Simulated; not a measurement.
# 2H-TiCl2 monolayer in a perpendicular field

What dipole does a perpendicular field induce in the 2H-TiCl2 monolayer, and does the gap follow? A positive field points along +c.

Main program and level: unnamed code; plane-wave DFT, PBE-D3(BJ), built-in PAW.

## 1. Starting point

The cell holds 3 atoms: 2 Cl and 1 Ti. Cell: a = 3.377 Å, b = 3.377 Å, c = 37.619 Å, α = 90.0°, β = 90.0°, γ = 120.0°. Vacuum lies along c.

## 2. Relaxation

The starting cell is a guess, so the in-plane lattice and the atoms are relaxed first, with the slab cut off from its images along the normal.

input.yaml reads:

```yaml
crystal:
  lattice:
    - [3.37656, 0.0, 0.0]
    - [-1.68828, 2.9241867374, 0.0]
    - [0.0, 0.0, 37.6185624536]
  atoms:
    - { symbol: Cl, position: [0.3333333333, 0.6666666667, 0.4558919555] }
    - { symbol: Ti, position: [0.0, 0.0, 0.5] }
    - { symbol: Cl, position: [0.3333333333, 0.6666666667, 0.5441080445] }
  periodic: [true, true, false]
kpoints:
  mp_grid: { grid: [12, 12, 1] }
hamiltonian:
  xc: pbe
  dispersion: d3bj
scf:
  occupations: { method: fermi_dirac, width: 0.05 }
  convergence: { dr2_threshold: 1.0e-09 }
relax:
  f_tol: 0.004
  max_steps: 90
  cell: {}
output:
  write_potential: true
  write_density: true
  volumetric_format: npy
```

Command:

```console
dft run input.yaml --threads 2 --pin off --max-ram 3072MiB --backend cpu --events-out ev --progress --plain --runs-dir out
```

Numbers of over 12 decimals in the logs are rounded to 6 here.

The program printed:

```text
Warning: relax.cell: scf.convergence.dr2_threshold = 1e-9 eV is looser than the 1.69124510113e-10 eV advised for a relaxation that steers and ends on the stress (1e-10 eV for each atom of the cell: 3, times the square of relax.cell.stress_2d_tol = 0.05 N/m over 13.3 Å (the atoms' height at the walk's start and 5 Å past either face), 3.754e-2 GPa, over a crystal's default 0.05). What an SCF threshold leaves in a stress goes as its square root, and in the free energy as the threshold itself, and one threshold admits the most on a small cell: [figures from the program's tests cut] Set scf.convergence.dr2_threshold to 1.69124510113e-10 eV or tighter. [rest of the remark cut]
Engine: dft, aarch64-unknown-linux-gnu
Pseudopotentials: kind: paw
Pseudopotential: Cl, paw, valence charge 7, recommended cutoff 420 eV (normal), Cl.paw
Pseudopotential: Ti, paw, valence charge 12, recommended cutoff 420 eV (normal), Ti.paw
Functional definition: PBE
  parameter kappa = 0.804
  parameter beta = 0.066725
  exchange = pbe_x(kappa = kappa, mu = beta*pi^2/3)
  correlation = pbe_c(beta = beta)
Crystal: 3 atoms, lattice volume = 371.434 Å³
Basis set: ecut = 420 eV, 7301 PW (Γ), exchange–correlation on 48×48×512 points (8 copies of the dense FFT grid, shifted against one another)
Bands: 17, of which v1, the nominal top of the filled ones, is band 13 counted from 1 (12 counted from 0)
Symmetry: 12 space group operations
Space group: P-6m2 (ITA 187), of the structure as read, at distance tolerance 7.2e-5 Å
k-points: 19 of 144 (time reversal used)
Non-local potential: Cl, projectors of the file, l = 0: 2, l = 1: 2, l = 2: 2
Non-local potential: Ti, projectors of the file, l = 0: 3, l = 1: 2, l = 2: 3, l = 3: 1
PAW form: soft (Blöchl's): semilocal exchange-correlation on the pseudo side does not see the compensation charge
PAW one-centre angular grid: Cl, 110 points (default); XC on 64 Gauss nodes
PAW one-centre angular grid: Ti, 590 points (default); XC on 64 Gauss nodes
Initial density: superposition of atomic densities (neutral atoms: chi_scale 0, normalization atom), corrected by the library's trained network
Initial wavefunctions: pseudopotential atomic-orbital guess
Functional: x = pbe(κ = 0.804, μ = 0.219515), c = pbe(β = 0.066725)
SCF iter   1: F=—  HF=-4663.765261 eV  |F-HF|=—  |Δ(HF+E_count)|=         —  Δρ=1.76e-3  dr2=9.38e-3  ethr=1.77e-3  ⟨swp⟩=11.6  Hψ=2549  notcnv=0
preconditioner: auto → Resta (q_TF=auto, 1.751 Å⁻¹)  ε∞=1.9  [insulator: Δε(μ)=0.781 eV  Ē_g=8.479 eV  σ=0.050 eV  W_gap=1.00  n_scr=20 (ndim 8)  ℏωp=8.2 eV  f_vac=0.810  D(μ)=0.00/eV (n_scr^D=0)  ε∞_Penn≈1.9  vacuum switching on, ρ_ref=5.2e-3 e/Å³]
SCF iter   2: F=—  HF=-4663.767123 eV  |F-HF|=—  |Δ(HF+E_count)|=   1.86e-3  Δρ=9.69e-4  dr2=2.79e-3  ethr=3.61e-5  ⟨swp⟩=3.6  Hψ=946  notcnv=0
SCF iter   3: F=—  HF=-4663.768129 eV  |F-HF|=—  |Δ(HF+E_count)|=   1.01e-3  Δρ=6.08e-4  dr2=1.81e-3  ethr=1.07e-5  ⟨swp⟩=3.3  Hψ=732  notcnv=0
SCF iter   4: F=—  HF=-4663.768210 eV  |F-HF|=—  |Δ(HF+E_count)|=   8.13e-5  Δρ=1.64e-4  dr2=4.78e-5  ethr=6.96e-6  ⟨swp⟩=2.9  Hψ=504  notcnv=0
SCF iter   5: F=—  HF=-4663.768311 eV  |F-HF|=—  |Δ(HF+E_count)|=   1.01e-4  Δρ=3.18e-5  dr2=2.42e-6  ethr=1.84e-7  ⟨swp⟩=3.2  Hψ=682  notcnv=0
SCF iter   6: F=—  HF=-4663.768316 eV  |F-HF|=—  |Δ(HF+E_count)|=   4.45e-6  Δρ=8.16e-6  dr2=2.38e-7  ethr=9.29e-9  ⟨swp⟩=3.2  Hψ=649  notcnv=0
SCF iter   7: F=—  HF=-4663.768316 eV  |F-HF|=—  |Δ(HF+E_count)|=   1.99e-7  Δρ=1.45e-6  dr2=7.35e-9  ethr=9.14e-10  ⟨swp⟩=3.7  Hψ=705  notcnv=0
SCF iter   8: F=-4663.768316 eV  HF=-4663.768316 eV  |F-HF|=4.86e-9  |Δ(HF+E_count)|=   3.98e-8  Δρ=3.96e-7  dr2=4.00e-10  ethr=3.85e-12  ⟨swp⟩=11.9  Hψ=2525  notcnv=0
SCF 1 converged in 8 iterations: F = -4663.768316 eV  dr2 = 4.00e-10
  greatest PAW one-centre occupation: 0.999 electrons in one spin orbital (limit 2), on the Ti atom at site 1 (counted from 0), in its partial waves of l = 0
relax step   1: F+E_penalty+E_count = -4663.76831605 eV  Δ(F+E_penalty+E_count) = +0.000e0 eV  max|allowed force component| = 9.539e-1 eV/Å  Δτ_max = 0.0000 Å  P = -4.950 N/m  Ω = 371.434 Å³  fix = [c, alpha, beta]  reactions: c -0.000 N/m  (8 SCF iters, accepted)
Crystal: 3 atoms, lattice volume = 355.673 Å³
Basis set: ecut = 420 eV, 7061 PW (Γ), exchange–correlation on 48×48×512 points (8 copies of the dense FFT grid, shifted against one another)
Initial density: handed on by an earlier stage of this run
Initial wavefunctions: those handed on with the density
iter 1 solved again at ethr=8.65e-4 eV; its pass at ethr=3.10e-3 eV (dr2=2.25e-1 eV) is discarded
SCF iter   1: F=—  HF=-4663.994395 eV  |F-HF|=—  |Δ(HF+E_count)|=         —  Δρ=4.71e-3  dr2=2.28e-1  ethr=8.65e-4  ⟨swp⟩=2.0  Hψ=2827  notcnv=0
preconditioner: auto → Resta (q_TF=auto, 1.764 Å⁻¹)  ε∞=1.9  [insulator: Δε(μ)=1.070 eV  Ē_g=8.896 eV  σ=0.050 eV  W_gap=1.00  n_scr=20 (ndim 8)  ℏωp=8.4 eV  f_vac=0.817  D(μ)=0.00/eV (n_scr^D=0)  ε∞_Penn≈1.9  vacuum switching on, ρ_ref=5.7e-3 e/Å³]
SCF iter   2: F=—  HF=-4663.977102 eV  |F-HF|=—  |Δ(HF+E_count)|=   1.73e-2  Δρ=4.51e-3  dr2=1.24e-1  ethr=8.65e-4  ⟨swp⟩=2.9  Hψ=618  notcnv=0
SCF iter   3: F=—  HF=-4663.951865 eV  |F-HF|=—  |Δ(HF+E_count)|=   2.52e-2  Δρ=1.04e-3  dr2=2.68e-3  ethr=4.78e-4  ⟨swp⟩=3.6  Hψ=741  notcnv=0
SCF iter   4: F=—  HF=-4663.951906 eV  |F-HF|=—  |Δ(HF+E_count)|=   4.09e-5  Δρ=3.63e-4  dr2=4.32e-4  ethr=1.03e-5  ⟨swp⟩=2.9  Hψ=700  notcnv=0
SCF iter   5: F=—  HF=-4663.951872 eV  |F-HF|=—  |Δ(HF+E_count)|=   3.43e-5  Δρ=1.59e-4  dr2=8.88e-5  ethr=1.66e-6  ⟨swp⟩=2.8  Hψ=635  notcnv=0
SCF iter   6: F=—  HF=-4663.951858 eV  |F-HF|=—  |Δ(HF+E_count)|=   1.40e-5  Δρ=2.86e-5  dr2=2.74e-6  ethr=3.42e-7  ⟨swp⟩=2.6  Hψ=563  notcnv=0
SCF iter   7: F=—  HF=-4663.951863 eV  |F-HF|=—  |Δ(HF+E_count)|=   4.60e-6  Δρ=4.09e-6  dr2=3.88e-8  ethr=1.05e-8  ⟨swp⟩=3.1  Hψ=629  notcnv=0
SCF iter   8: F=—  HF=-4663.951863 eV  |F-HF|=—  |Δ(HF+E_count)|=   4.38e-8  Δρ=7.87e-7  dr2=1.86e-9  ethr=1.49e-10  ⟨swp⟩=3.4  Hψ=701  notcnv=0
SCF iter   9: F=-4663.951863 eV  HF=-4663.951863 eV  |F-HF|=1.86e-10  |Δ(HF+E_count)|=   2.70e-9  Δρ=1.35e-7  dr2=4.17e-11  ethr=3.85e-12  ⟨swp⟩=11.0  Hψ=2401  notcnv=0
SCF 2 converged in 9 iterations: F = -4663.951863 eV  dr2 = 4.17e-11
relax step   2: F+E_penalty+E_count = -4663.95186266 eV  Δ(F+E_penalty+E_count) = -1.835e-1 eV  max|allowed force component| = 1.779e-1 eV/Å  Δτ_max = 0.1082 Å  P = -1.713 N/m  Ω = 355.673 Å³  energy of the carried Pulay correction = +1.012e-4 eV  fix = [c, alpha, beta]  reactions: c -0.000 N/m  (9 SCF iters, accepted)
Crystal: 3 atoms, lattice volume = 341.629 Å³
Basis set: ecut = 420 eV, 6821 PW (Γ), exchange–correlation on 48×48×512 points (8 copies of the dense FFT grid, shifted against one another)
iter 1 solved again at ethr=3.42e-5 eV; its pass at ethr=3.10e-3 eV (dr2=8.88e-3 eV) is discarded
SCF iter   1: F=—  HF=-4663.980852 eV  |F-HF|=—  |Δ(HF+E_count)|=         —  Δρ=1.16e-3  dr2=9.35e-3  ethr=3.42e-5  ⟨swp⟩=3.1  Hψ=3072  notcnv=0
preconditioner: auto → Resta (q_TF=auto, 1.776 Å⁻¹)  ε∞=1.9  [insulator: Δε(μ)=0.957 eV  Ē_g=9.211 eV  σ=0.050 eV  W_gap=1.00  n_scr=20 (ndim 8)  ℏωp=8.5 eV  f_vac=0.814  D(μ)=0.00/eV (n_scr^D=0)  ε∞_Penn≈1.9  vacuum switching on, ρ_ref=6.2e-3 e/Å³]
SCF iter   2: F=—  HF=-4663.978639 eV  |F-HF|=—  |Δ(HF+E_count)|=   2.21e-3  Δρ=5.68e-4  dr2=9.71e-4  ethr=3.42e-5  ⟨swp⟩=2.0  Hψ=502  notcnv=0
SCF iter   3: F=—  HF=-4663.978580 eV  |F-HF|=—  |Δ(HF+E_count)|=   5.96e-5  Δρ=3.15e-4  dr2=5.34e-4  ethr=3.74e-6  ⟨swp⟩=3.8  Hψ=682  notcnv=0
SCF iter   4: F=—  HF=-4663.978512 eV  |F-HF|=—  |Δ(HF+E_count)|=   6.80e-5  Δρ=1.55e-4  dr2=9.27e-5  ethr=2.05e-6  ⟨swp⟩=2.5  Hψ=507  notcnv=0
SCF iter   5: F=—  HF=-4663.978518 eV  |F-HF|=—  |Δ(HF+E_count)|=   6.19e-6  Δρ=3.62e-5  dr2=4.77e-6  ethr=3.57e-7  ⟨swp⟩=2.7  Hψ=479  notcnv=0
SCF iter   6: F=—  HF=-4663.978518 eV  |F-HF|=—  |Δ(HF+E_count)|=   1.46e-7  Δρ=8.49e-6  dr2=1.84e-7  ethr=1.83e-8  ⟨swp⟩=3.2  Hψ=681  notcnv=0
SCF iter   7: F=—  HF=-4663.978525 eV  |F-HF|=—  |Δ(HF+E_count)|=   7.67e-6  Δρ=2.29e-6  dr2=1.23e-8  ethr=7.07e-10  ⟨swp⟩=3.1  Hψ=616  notcnv=0
SCF iter   8: F=—  HF=-4663.978525 eV  |F-HF|=—  |Δ(HF+E_count)|=  7.99e-10  Δρ=6.07e-7  dr2=1.35e-9  ethr=4.72e-11  ⟨swp⟩=2.6  Hψ=643  notcnv=0
SCF iter   9: F=-4663.978525 eV  HF=-4663.978525 eV  |F-HF|=6.28e-11  |Δ(HF+E_count)|=  3.48e-10  Δρ=8.22e-8  dr2=2.28e-11  ethr=3.85e-12  ⟨swp⟩=10.8  Hψ=2357  notcnv=0
SCF 3 converged in 9 iterations: F = -4663.978525 eV  dr2 = 2.28e-11
relax step   3: F+E_penalty+E_count = -4663.97852539 eV  Δ(F+E_penalty+E_count) = -2.666e-2 eV  max|allowed force component| = 2.783e-2 eV/Å  Δτ_max = 0.0322 Å  P = +0.055 N/m  Ω = 341.629 Å³  energy of the carried Pulay correction = +1.951e-4 eV  fix = [c, alpha, beta]  reactions: c +0.000 N/m  (9 SCF iters, accepted)
[...]
relax step   4: F+E_penalty+E_count = -4663.97859543 eV  Δ(F+E_penalty+E_count) = -7.004e-5 eV  max|allowed force component| = 5.311e-3 eV/Å  Δτ_max = 0.0030 Å  P = -0.019 N/m  Ω = 341.757 Å³  energy of the carried Pulay correction = +1.942e-4 eV  fix = [c, alpha, beta]  reactions: c -0.000 N/m  (7 SCF iters, accepted)
[...]
relax step   5: F+E_penalty+E_count = -4663.97859897 eV  Δ(F+E_penalty+E_count) = -3.538e-6 eV  max|allowed force component| = 1.720e-3 eV/Å  Δτ_max = 0.0005 Å  P = +0.007 N/m  Ω = 341.663 Å³  energy of the carried Pulay correction = +1.949e-4 eV  fix = [c, alpha, beta]  reactions: c +0.000 N/m  (6 SCF iters, accepted)
Initial wavefunctions: pseudopotential atomic-orbital guess (no wavefunctions were taken with the density)
iter 1 solved again at ethr=2.42e-7 eV; its pass at ethr=3.10e-3 eV (dr2=6.29e-5 eV) is discarded
SCF iter   1: F=—  HF=-4663.978278 eV  |F-HF|=—  |Δ(HF+E_count)|=         —  Δρ=2.61e-5  dr2=2.91e-7  ethr=2.42e-7  ⟨swp⟩=6.1  Hψ=4179  notcnv=0
preconditioner: auto → Resta (q_TF=auto, 1.776 Å⁻¹)  ε∞=1.9  [insulator: Δε(μ)=0.929 eV  Ē_g=9.198 eV  σ=0.050 eV  W_gap=1.00  n_scr=20 (ndim 8)  ℏωp=8.5 eV  f_vac=0.815  D(μ)=0.00/eV (n_scr^D=0)  ε∞_Penn≈1.9  vacuum switching on, ρ_ref=6.1e-3 e/Å³]
SCF iter   2: F=—  HF=-4663.978300 eV  |F-HF|=—  |Δ(HF+E_count)|=   2.13e-5  Δρ=1.29e-5  dr2=9.73e-8  ethr=1.12e-9  ⟨swp⟩=3.5  Hψ=771  notcnv=0
SCF iter   3: F=—  HF=-4663.978300 eV  |F-HF|=—  |Δ(HF+E_count)|=   1.24e-7  Δρ=4.94e-6  dr2=9.09e-8  ethr=3.74e-10  ⟨swp⟩=3.3  Hψ=606  notcnv=0
SCF iter   4: F=—  HF=-4663.978300 eV  |F-HF|=—  |Δ(HF+E_count)|=   1.23e-8  Δρ=1.47e-6  dr2=8.09e-9  ethr=3.50e-10  ⟨swp⟩=3.3  Hψ=635  notcnv=0
SCF iter   5: F=-4663.978300 eV  HF=-4663.978300 eV  |F-HF|=5.60e-10  |Δ(HF+E_count)|=  2.59e-10  Δρ=5.56e-7  dr2=3.00e-10  ethr=3.85e-12  ⟨swp⟩=11.5  Hψ=2950  notcnv=0
SCF 6 converged in 5 iterations: F = -4663.978300 eV  dr2 = 3.00e-10
relax step   6: F+E_penalty+E_count = -4663.97829977 eV  Δ(F+E_penalty+E_count) = +2.992e-4 eV  max|allowed force component| = 1.926e-3 eV/Å  Δτ_max = 0.0000 Å  P = +0.012 N/m  Ω = 341.663 Å³  fix = [c, alpha, beta]  reactions: c +0.000 N/m  stress off target by 1.19e-2 N/m on what of the cell is left free  SCF on the basis re-selected at this cell (its energy is not comparable with the rows above)  (5 SCF iters)
basis re-selected at this cell: Δ(F+E_penalty+E_count) = +2.992e-4 eV, ΔP = +0.005 N/m vs the last step (what re-selecting the basis moved, of the pressure what is left beyond the Pulay correction that the steps carried, after the strain that the cell walked since its last selection, with what the two solves' SCF thresholds leave and, on support functions, any second-order correction that the steps lacked; it is no m [...]
SCF converged after 5 iterations
Free energy (F): -4663.978300 eV
Harris-Foulkes:  -4663.978300 eV  (|F-HF|=5.60e-10)
Internal energy: -4663.978290 eV  (E = F + TS)
E sigma→0 (E₀):  -4663.978295 eV
Entropy (-TS):   -0.000010 eV (-0.003 meV/atom)
Fermi energy:    -3.797138 eV
--- Per-component energies (eV) ---
  E_band       = -561.825372
  E_kinetic    = 597.494572
  E_local      = -54878.901722  (includes V_loc(G=0)·N_el)
  E_nonlocal   = 65.776743
  E_hartree    = 27093.138444
  E_xc         = -312.847651
  E_vxc        = -367.667912  (∫ρ·V_xc dr)
  E_paw        = -2366.414255  (= ΣΔE_a)
  E_vpaw       = -164.804840  (= ΣTr[D̂ρ^β])
  E_aug_tail   = 0.000296  (compensation charges beyond the density's cutoff)
  E_ewald      = 25138.520856
  E_disp       = -0.745574  (pairwise vdW)
  E_smearing   = -0.000010  (= −TS)
  E_closure    = -0.000000  (closes the sum)
  Σ components = -4663.978300   (vs F -4663.978300, Δ=0.00e0)
--- Forces (eV/Å), atoms counted from 1 ---
  atom   1  Cl     0.00000000    -0.00000000    -0.00192644
  atom   2  Ti     0.00000000     0.00000000     0.00000000
  atom   3  Cl     0.00000000    -0.00000000     0.00192644
  max |Σ_I F_I| component: 3.04e-18 eV/Å
--- 2D stress c σ (N/m, compression-positive) ---
        0.011889       0.000000      -0.000000
       -0.000000       0.011889       0.000000
       -0.000000       0.000000       0.000000
  P = ½ c Tr σ = 0.0119 N/m
--- Band table (eV; the first three rows and the last of 19) ---
  k-point 0: bands = [... 9 lower, -8.2632, -7.8812, -7.8812, -4.4672, -3.1750, -3.1750, -2.8806, -2.8806]
  k-point 1: bands = [... 9 lower, -8.2716, -8.0992, -7.9782, -4.4880, -3.2240, -3.1519, -2.8899, -2.7915]
  k-point 2: bands = [... 9 lower, -8.5741, -8.2995, -8.2226, -4.6046, -3.2404, -3.0645, -2.8342, -2.5769]
  k-point 18: bands = [... 9 lower, -10.1570, -9.9282, -8.8467, -4.2076, -2.9163, -2.3919, -2.0772, -1.6335]
  the weakly bound empty levels are not read free of the cell's end (no_gap_told)
--- Relaxed structure (5 steps of the walk, 5 accepted, 1 SCFs on fresh bases) ---
  F+E_penalty+E_count = -4663.97829977 eV   max|allowed force component| = 1.926e-3 eV/Å   (the final SCF, on the basis selected at the relaxed cell)
  cell:  # Å, volume = 341.6632 Å³
    - [3.238416, -7.668514551778165e-18, 0]
    - [-1.619208, 2.804551, 0]
    - [0, 0, 37.6185624536]
  atoms:
    - { symbol: Cl, position: [0.333333, 0.666667, 0.457846] }
    - { symbol: Ti, position: [0, -2.8783559898885975e-17, 0.5] }
    - { symbol: Cl, position: [0.333333, 0.666667, 0.542154] }
```

Elapsed: 56 s, on 2 threads of Arm Neoverse N1, shared host; peak memory 0.55 GiB; 1.9 min of CPU time.

Step by step:

```tsv
step	energy less that of the first step (eV)	largest force component (eV/Å)	volume (Å³)
1	0.0000	0.9539	371.43
2	-0.1835	0.1779	355.67
3	-0.2102	0.0278	341.63
4	-0.2103	0.0053	341.76
5	-0.2103	0.0017	341.66
6*	-0.2100	0.0019	341.66
```

Relaxation steps marked * repeat the geometry before them on a plane-wave basis chosen anew for their cell, so energy and pressure can jump there.

Forces are held to the 12 operations that the run works with; a distortion that breaks them can't arise in this run.

```tsv
cell as run	before	after	change
a (Å)	3.377	3.238	-4.1 %
b (Å)	3.377	3.238	-4.1 %
```

The atoms that moved most (Å, along periodic axes as changes of fractional coordinates times the final cell, across vacuum about the mean position):

```tsv
atom	dx	dy	dz	length
Cl3	0.000	0.000	-0.074	0.074
Cl1	0.000	0.000	0.074	0.074
```

Final coordinates:

```cif
data_structure
_symmetry_space_group_name_H-M 'P 1'
_symmetry_Int_Tables_number 1
_cell_length_a 3.2384
_cell_length_b 3.2384
_cell_length_c 37.6186
_cell_angle_alpha 90.000
_cell_angle_beta 90.000
_cell_angle_gamma 120.000
_cell_volume 341.66
loop_
_atom_site_label
_atom_site_type_symbol
_atom_site_fract_x
_atom_site_fract_y
_atom_site_fract_z
_atom_site_occupancy
Cl1 Cl 0.33333 0.66667 0.45785 1
Ti2 Ti 0.00000 0.00000 0.50000 1
Cl3 Cl 0.33333 0.66667 0.54215 1
```

The lattice constant a goes from 3.377 to 3.238 Å.

[end of part 1 of 2]

[Logs are printed without paths, hosts, clocks, repeated set-up lines and the standing remarks that a program may print on its own settings, such as how far it seeks lower states.]

[Hosts, paths, dates, database ids (printed as entryN), source tags and the programs' standing remarks are cut or masked in the printed files.]

[Maps of the electrostatic potential energy from the program leave out the sawtooth potential of an applied field or a dipole correction, so their vacuum need not be flat; planar profiles and work functions include it.]
